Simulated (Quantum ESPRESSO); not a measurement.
# 2H-WSSe, 1 layer, stepped through biaxial strain, part 2 of 7

Wanted: a table for 2H-WSSe, 1 layer against biaxial strain, and what can be fitted to it.

Quantum ESPRESSO 7.5; plane-wave DFT, PBE, GBRV ultrasoft pseudopotentials.

So far. Step 2 (Relaxing cell and ions of the reference):  The last row is no step: it is a fresh SCF in the final cell with a new plane-wave basis, -0 meV from the row before.

**3. Relaxing the ions, -4 %**

Input file m0.relax.in:

```
&control
  prefix = 'm0.relax'
  outdir = './out'
  pseudo_dir = './pseudo'
  nstep = 40
  forc_conv_thr = 0.0003
  calculation = 'relax'
  tstress = .true.
/
&system
  ibrav = 0
  nat = 3
  ntyp = 3
  ecutwfc = 50
  ecutrho = 250
  occupations = 'smearing'
  smearing = 'fd'
  degauss = 0.002
/
&electrons
  conv_thr = 1e-09
  mixing_beta = 0.4
  electron_maxstep = 120
  mixing_mode = 'plain'
/
&ions
/
ATOMIC_SPECIES
  Se  78.9710  se_pbe_v1.uspp.F.UPF
  W   183.8400  w_pbe_v1.2.uspp.F.UPF
  S   32.0600  s_pbe_v1.4.uspp.F.UPF
CELL_PARAMETERS angstrom
  3.12089196000000 0.00000000000000 0.00000000000000
  -1.56044598048000 2.70277171968000 0.00000000000000
  0.00000000000000 0.00000000000000 18.60481280800000
ATOMIC_POSITIONS crystal
  Se  0.333333333300 0.666666666700 0.412920566000
  W   0.000000000000 0.000000000000 0.505096584000
  S   0.333333333300 0.666666666700 0.587804651600
K_POINTS automatic
  12 12 1 0 0 0
```

Started as:

```sh
OMP_NUM_THREADS=1 mpirun -n 4 pw.x -nk 4 -in m0.relax.in > m0.relax.out
```

The log of the run:

```text
[banner, memory and clock lines left out]
Program PWSCF v.7.5 starts
[citation notice left out]

[...]
Message from routine setup:
[...]
bravais-lattice index     =            0
     lattice parameter (alat)  =       5.8976  a.u.
     unit-cell volume          =    1059.0343 (a.u.)^3
     number of atoms/cell      =            3
     number of atomic types    =            3
     number of electrons       =        26.00
     number of Kohn-Sham states=           17
     kinetic-energy cutoff     =      50.0000  Ry
     charge density cutoff     =     250.0000  Ry
     scf convergence threshold =      1.0E-09
     mixing beta               =       0.4000
     number of iterations used =            8  plain     mixing
     energy convergence thresh.=      1.0E-04
     force convergence thresh. =      3.0E-04
     Exchange-correlation=  SLA  PW   PBX  PBC
                           (   1   4   3   4   0   0   0)
     nstep                     =           40

[...]
PseudoPot. # 1 for Se read from file:
     ./pseudo/se_pbe_v1.uspp.F.UPF
     Pseudo is Ultrasoft + core correction, Zval =  6.0
     Generated by new atomic code, or converted to UPF format
     Using radial grid of  877 points,  6 beta functions with:
                l(1) =   0
                l(2) =   0
                l(3) =   1
                l(4) =   1
                l(5) =   2
                l(6) =   2
     Q(r) pseudized with  8 coefficients,  rinner =    1.300   1.300   1.300
                                                       1.300   1.300

     PseudoPot. # 2 for W  read from file:
     ./pseudo/w_pbe_v1.2.uspp.F.UPF
     Pseudo is Ultrasoft + core correction, Zval = 14.0
     Generated by new atomic code, or converted to UPF format
     Using radial grid of  923 points,  8 beta functions with:
                l(1) =   0
                l(2) =   0
                l(3) =   0
                l(4) =   1
                l(5) =   1
                l(6) =   2
                l(7) =   2
                l(8) =   3
     Q(r) pseudized with  6 coefficients,  rinner =    1.350   1.350   1.350
                                                       1.350   1.350   1.350
                                                       1.350

     PseudoPot. # 3 for S  read from file:
     ./pseudo/s_pbe_v1.4.uspp.F.UPF
     Pseudo is Ultrasoft + core correction, Zval =  6.0
     Generated by new atomic code, or converted to UPF format
     Using radial grid of  907 points,  6 beta functions with:
                l(1) =   0
                l(2) =   0
                l(3) =   1
                l(4) =   1
                l(5) =   2
                l(6) =   2
     Q(r) pseudized with  8 coefficients,  rinner =    1.300   1.300   1.300
                                                       1.300   1.300

     atomic species   valence    mass     pseudopotential
     Se                6.00    78.97100     Se( 1.00)
     W                14.00   183.84000     W ( 1.00)
     S                 6.00    32.06000     S ( 1.00)

      6 Sym. Ops. (no inversion) found

[...]
number of k points=    19  Fermi-Dirac smearing, width (Ry)=  0.0020
[...]
Dense  grid:    70767 G-vectors     FFT dimensions: (  30,  30, 180)

     Smooth grid:    50553 G-vectors     FFT dimensions: (  27,  27, 160)

     Check: negative core charge=   -0.000001

     Initial potential from superposition of free atoms

     starting charge      25.8996, renormalised to      26.0000

     negative rho (up, down):  6.154E-02 0.000E+00
     Starting wfcs are   21 randomized atomic wfcs

     per-process dynamical memory:    66.1 Mb

     Self-consistent Calculation

     iteration #  1     ecut=    50.00 Ry     beta= 0.40
     Davidson diagonalization with overlap
     ethr =  1.00E-02,  avg # of iterations =  2.3

     Threshold (ethr) on eigenvalues was too large:
     Diagonalizing with lowered threshold

     Davidson diagonalization with overlap
     ethr =  3.98E-04,  avg # of iterations =  2.0

     negative rho (up, down):  6.298E-02 0.000E+00

     total energy              =    -226.95062049 Ry
     estimated scf accuracy    <       0.12235919 Ry

     iteration #  2     ecut=    50.00 Ry     beta= 0.40
[...]
negative rho (up, down):  6.337E-02 0.000E+00

[...]
total energy              =    -226.94553901 Ry
     estimated scf accuracy    <       0.19767892 Ry

     iteration #  3     ecut=    50.00 Ry     beta= 0.40
[...]
negative rho (up, down):  6.461E-02 0.000E+00

[...]
total energy              =    -226.97351744 Ry
     estimated scf accuracy    <       0.03083614 Ry

     iteration #  4     ecut=    50.00 Ry     beta= 0.40
[...]
negative rho (up, down):  6.512E-02 0.000E+00

[...]
total energy              =    -226.97640422 Ry
     estimated scf accuracy    <       0.00503718 Ry

     iteration #  5     ecut=    50.00 Ry     beta= 0.40
[...]
negative rho (up, down):  6.591E-02 0.000E+00

[...]
total energy              =    -226.97719312 Ry
     estimated scf accuracy    <       0.00068672 Ry

     iteration #  6     ecut=    50.00 Ry     beta= 0.40
[...]
negative rho (up, down):  6.598E-02 0.000E+00

[...]
total energy              =    -226.97726052 Ry
     estimated scf accuracy    <       0.00001761 Ry

[...]
iteration #  9     ecut=    50.00 Ry     beta= 0.40
[...]
negative rho (up, down):  6.588E-02 0.000E+00

[...]
total energy              =    -226.97728827 Ry
     estimated scf accuracy    <       0.00000014 Ry

     iteration # 10     ecut=    50.00 Ry     beta= 0.40
[...]
negative rho (up, down):  6.588E-02 0.000E+00

[...]
total energy              =    -226.97728833 Ry
     estimated scf accuracy    <       0.00000001 Ry

     iteration # 11     ecut=    50.00 Ry     beta= 0.40
[...]
negative rho (up, down):  6.587E-02 0.000E+00

[...]
total energy              =    -226.97728834 Ry
     estimated scf accuracy    <          1.1E-09 Ry

     iteration # 12     ecut=    50.00 Ry     beta= 0.40
[...]
negative rho (up, down):  6.594E-02 0.000E+00

     Forces acting on atoms (cartesian axes, Ry/au):

     atom    1 type  1   force =     0.00000000    0.00000000   -0.02262997
     atom    2 type  2   force =     0.00000000    0.00000000    0.00100182
     atom    3 type  3   force =     0.00000000    0.00000000    0.02162814

     Total force =     0.031319     Total SCF correction =     0.000086

     Computing stress (Cartesian axis) and pressure

     negative rho (up, down):  6.594E-02 0.000E+00
          total   stress  (Ry/bohr**3)                   (kbar)     P=       38.12
   0.00032584   0.00000000   0.00000000           47.93        0.00        0.00
   0.00000000   0.00032584  -0.00000000            0.00       47.93       -0.00
   0.00000000  -0.00000000   0.00012567            0.00       -0.00       18.49

     Energy error            =      2.3E-03 Ry
     Gradient error          =      2.3E-02 Ry/Bohr

     number of scf cycles    =   2
     number of bfgs steps    =   1

     energy             old  =    -226.9772883412 Ry
     energy             new  =    -226.9796219539 Ry

     CASE: energy            _new < energy            _old

     new trust radius        =       0.0429672010 bohr
     new conv_thr            =       0.0000000002 Ry

ATOMIC_POSITIONS (crystal)
Se               0.3333333333        0.6666666667        0.4106166869
W                0.0000000000        0.0000000000        0.5051209963
S                0.3333333333        0.6666666667        0.5900841183

[...]
NEW-OLD atomic charge density approx. for the potential

     Check: negative core charge=   -0.000001

     negative rho (up, down):  6.588E-02 0.000E+00

     per-process dynamical memory:    71.5 Mb

     Self-consistent Calculation

     iteration #  1     ecut=    50.00 Ry     beta= 0.40
     Davidson diagonalization with overlap
     ethr =  1.00E-06,  avg # of iterations =  7.1

     negative rho (up, down):  6.586E-02 0.000E+00

     total energy              =    -226.98066928 Ry
     estimated scf accuracy    <       0.00029343 Ry

[...]
iteration #  9     ecut=    50.00 Ry     beta= 0.40
[...]
negative rho (up, down):  6.586E-02 0.000E+00

[...]
End of self-consistent calculation

[...]
the Fermi energy is     1.6409 ev

!    total energy              =    -226.98076665 Ry
     estimated scf accuracy    <          2.1E-10 Ry
     smearing contrib. (-TS)   =      -0.00000000 Ry
     internal energy E=F+TS    =    -226.98076665 Ry

     The total energy is F=E-TS. E is the sum of the following terms:
     one-electron contribution =   -1001.67528288 Ry
     hartree contribution      =     501.81619439 Ry
     xc contribution           =     -79.57844289 Ry
     ewald contribution        =     352.45676474 Ry

     convergence has been achieved in   9 iterations

     negative rho (up, down):  6.586E-02 0.000E+00

     Forces acting on atoms (cartesian axes, Ry/au):

     atom    1 type  1   force =     0.00000000   -0.00000000   -0.00532166
     atom    2 type  2   force =     0.00000000    0.00000000    0.00016756
     atom    3 type  3   force =     0.00000000    0.00000000    0.00515410

     Total force =     0.007410     Total SCF correction =     0.000094

     Computing stress (Cartesian axis) and pressure

     negative rho (up, down):  6.586E-02 0.000E+00
          total   stress  (Ry/bohr**3)                   (kbar)     P=       29.55
   0.00028793   0.00000000   0.00000000           42.36        0.00        0.00
   0.00000000   0.00028793  -0.00000000            0.00       42.36       -0.00
   0.00000000  -0.00000000   0.00002685            0.00       -0.00        3.95

     Energy error            =      1.1E-03 Ry
     Gradient error          =      5.3E-03 Ry/Bohr

     number of scf cycles    =   3
     number of bfgs steps    =   2

     energy             old  =    -226.9796219539 Ry
     energy             new  =    -226.9807666454 Ry

     CASE: energy            _new < energy            _old

     new trust radius        =       0.0132742443 bohr
     new conv_thr            =       0.0000000001 Ry

ATOMIC_POSITIONS (crystal)
Se               0.3333333333        0.6666666667        0.4102391272
W                0.0000000000        0.0000000000        0.5051350539
S                0.3333333333        0.6666666667        0.5904476205

[...]
NEW-OLD atomic charge density approx. for the potential

     Check: negative core charge=   -0.000001

     negative rho (up, down):  6.584E-02 0.000E+00

     per-process dynamical memory:    71.5 Mb

     Self-consistent Calculation

     iteration #  1     ecut=    50.00 Ry     beta= 0.40
     Davidson diagonalization with overlap
     ethr =  1.00E-06,  avg # of iterations =  5.0

     negative rho (up, down):  6.583E-02 0.000E+00

     total energy              =    -226.98082612 Ry
     estimated scf accuracy    <       0.00002825 Ry

[...]
iteration #  9     ecut=    50.00 Ry     beta= 0.40
[...]
negative rho (up, down):  6.584E-02 0.000E+00

[...]
End of self-consistent calculation

          k = 0.0000 0.0000 0.0000 (  6355 PWs)   bands (ev):

   -73.2731 -37.5983 -37.3220 -37.3220 -14.5361 -13.0739  -6.0168  -2.1164
    -1.7666  -1.7666  -0.2494  -0.2494   0.0196   3.7958   3.7958   4.0975
     4.0975

          k = 0.0000 0.0962 0.0000 (  6379 PWs)   bands (ev):

   -73.2716 -37.5933 -37.3495 -37.3284 -14.4118 -13.0108  -5.8600  -2.3669
    -1.9617  -1.6729  -0.4221  -0.4202   0.0487   3.4831   3.7126   3.7873
     4.1648

[...]
the Fermi energy is     1.6174 ev

!    total energy              =    -226.98083747 Ry
     estimated scf accuracy    <          3.3E-11 Ry
     smearing contrib. (-TS)   =      -0.00000000 Ry
     internal energy E=F+TS    =    -226.98083747 Ry

     The total energy is F=E-TS. E is the sum of the following terms:
     one-electron contribution =    -999.81076772 Ry
     hartree contribution      =     500.88835478 Ry
     xc contribution           =     -79.56648666 Ry
     ewald contribution        =     351.50806213 Ry

     convergence has been achieved in   9 iterations

     negative rho (up, down):  6.584E-02 0.000E+00

     Forces acting on atoms (cartesian axes, Ry/au):

     atom    1 type  1   force =     0.00000000    0.00000000   -0.00023440
     atom    2 type  2   force =     0.00000000    0.00000000    0.00005388
     atom    3 type  3   force =     0.00000000    0.00000000    0.00018052

     Total force =     0.000301     Total SCF correction =     0.000015

     Computing stress (Cartesian axis) and pressure

     negative rho (up, down):  6.584E-02 0.000E+00
          total   stress  (Ry/bohr**3)                   (kbar)     P=       26.98
   0.00027671   0.00000000   0.00000000           40.71        0.00        0.00
   0.00000000   0.00027671   0.00000000            0.00       40.71        0.00
   0.00000000   0.00000000  -0.00000314            0.00        0.00       -0.46

     Energy error            =      7.1E-05 Ry
     Gradient error          =      2.3E-04 Ry/Bohr

     bfgs converged in   4 scf cycles and   3 bfgs steps
     (criteria: energy <  1.0E-04 Ry, force <  3.0E-04 Ry/Bohr)

     End of BFGS Geometry Optimization

     Final energy             =    -226.9808374735 Ry

     File ./out/m0.relax.bfgs deleted, as requested
Begin final coordinates

ATOMIC_POSITIONS (crystal)
Se               0.3333333333        0.6666666667        0.4102391272
W                0.0000000000        0.0000000000        0.5051350539
S                0.3333333333        0.6666666667        0.5904476205
End final coordinates

[...]
```

The job ended after 78 s (4 MPI ranks of Arm Neoverse V1, shared host; peak memory 0.8 GiB; 5.2 min of CPU time).

Step by step:

```tsv
step	energy less that of the first step (eV)	largest force (eV/Å)
1	0.0000	1.0043
2	-0.0317	0.5818
3	-0.0473	0.1368
4	-0.0483	0.0060
```

The atoms that moved most (Å):

```tsv
atom	dx	dy	dz	length
Se1	0.000	0.000	-0.050	0.050
S3	0.000	0.000	0.049	0.049
```

The relaxed structure:

```
CELL_PARAMETERS angstrom
3.12089 0.00000 0.00000
-1.56045 2.70277 0.00000
0.00000 0.00000 18.60481
ATOMIC_POSITIONS crystal
Se 0.33333 0.66667 0.41024
W 0.00000 0.00000 0.50514
S 0.33333 0.66667 0.59045
```

The relaxation lowers the energy by 16 meV an atom.

Read from the output:

* free energy: -3088.2316 eV
* Fermi energy: 1.617 eV

(Part 2 of 7 ends here.)

[Logs are printed without paths, hosts, clocks, repeated set-up lines and the standing remarks that a program may print on its own settings, such as how far it seeks lower states.]

[Hosts, paths, dates, database ids (printed as entryN), source tags and the programs' standing remarks are cut or masked in the printed files.]

[Maps of the electrostatic potential energy from the unnamed code leave out the sawtooth potential of an applied field or a dipole correction, so their vacuum need not be flat; planar profiles and work functions include it.]
